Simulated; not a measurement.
## B2Pd (built on the sites of a database entry of Ga2Pt), mode at q = (0.25, -0.5, -0.25) of 266.4i cm⁻¹, pattern of space group no. 141: energy from the parent against largest atomic shift, fitted and tested on a withheld row

System: B2Pd (built on the sites of a database entry of Ga2Pt), mode at q = (0.25, -0.5, -0.25) of 266.4i cm⁻¹, pattern of space group no. 141, 8 B and 4 Pd in the cell. Cell as run: a = 5.006, b = 5.006, c = 6.130 Å, angles 65.9, 65.9, 90.0°, 12 atoms. From the study “B2Pd (built on the sites of a database entry of Ga2Pt): following an unstable mode”.

Method: DFT PBEsol, scalar-relativistic, plane waves, norm-conserving pseudopotentials. Settings shared by all rows: cutoff 1115.67 eV, Methfessel-Paxton occupations, smearing width 0.15 eV. Each path keeps the symmetry of its pattern, so a lower phase may lie along a pattern not tried. The starting cell was built on a prototype and not taken from a measurement, so the phase need not exist.

The table, with one value held back:

| largest atomic shift (Å) | energy from the parent (meV/atom) |
| --- | --- |
| 0 | 0.0 |
| 0.04 | -3.1 |
| 0.08 | -12.3 |
| 0.14 | ? |
| 0.22 | -96.1 |
| 0.32 | -160.8 |
| 0.45 | -106.7 |
| 0.6 | 663.4 |

Choose a law, fit it, and give the withheld energy from the parent (largest atomic shift = 0.14 Å).

**Law.** Measured from the parent, where it is zero, the energy is expanded in even powers of the amplitude, as for a mode whose two signs are alike. In symbols, E = c2 u² + c4 u⁴ + c6 u⁶, with energy from the parent in meV/atom.

**Fit.** Least squares on 6 rows gives c2 = -2260.57, c4 = 4909.02 and c6 = 18025.7.

```csv
largest atomic shift (Å),computed,fit,computed − fit
0.04,-3.1,-3.60,0.50
0.08,-12.3,-14.26,1.96
0.22,-96.1,-95.87,-0.23
0.32,-160.8,-160.65,-0.15
0.45,-106.7,-106.78,0.08
0.6,663.4,663.41,-0.01
```

The quadratic term is negative, so the parent is unstable along this mode; the fit's minimum lies at u = 0.365 Å, 171 meV/atom down.

**Prediction.** At largest atomic shift = 0.14 Å the law predicts -42.29 meV/atom. The computed value is -40.6 meV/atom, 1.69 above the prediction. The row lies between fitted rows, so this is an interpolation. The miss is 2 times the rms residual of the fit, 0.84.

Wall times in the study that this comes from, which may hold more runs than are used here (PBEsol, B2Pd, cutoff 1115.7 eV), all on 4 threads of Arm Neoverse V2, shared host:

| run | atoms | k-mesh | q-mesh | runs | wall time |
| --- | --- | --- | --- | --- | --- |
| SCF | 3 | 6×6×6 | – | 1 | 0.89 s |
| cell relaxation | 3 | 6×6×6 | – | 1 | 2.3 s |
| cell relaxation | 3 | 12×12×12 | – | 2 | 6.1 to 6.9 s each |
| DFPT phonons | 3 | 12×12×12 | – | 1 | 18 s |
| DFPT phonons | 3 | 12×12×12 | 4×4×4 | 1 | 13 min |
| SCF | 12 | 8×8×8 | – | 8 | 25 to 39 s each |

[Logs are printed without paths, hosts, clocks, repeated set-up lines and the standing remarks that a program may print on its own settings, such as how far it seeks lower states.]

[Hosts, paths, dates, database ids (printed as entryN), source tags and the programs' standing remarks are cut or masked in the printed files.]
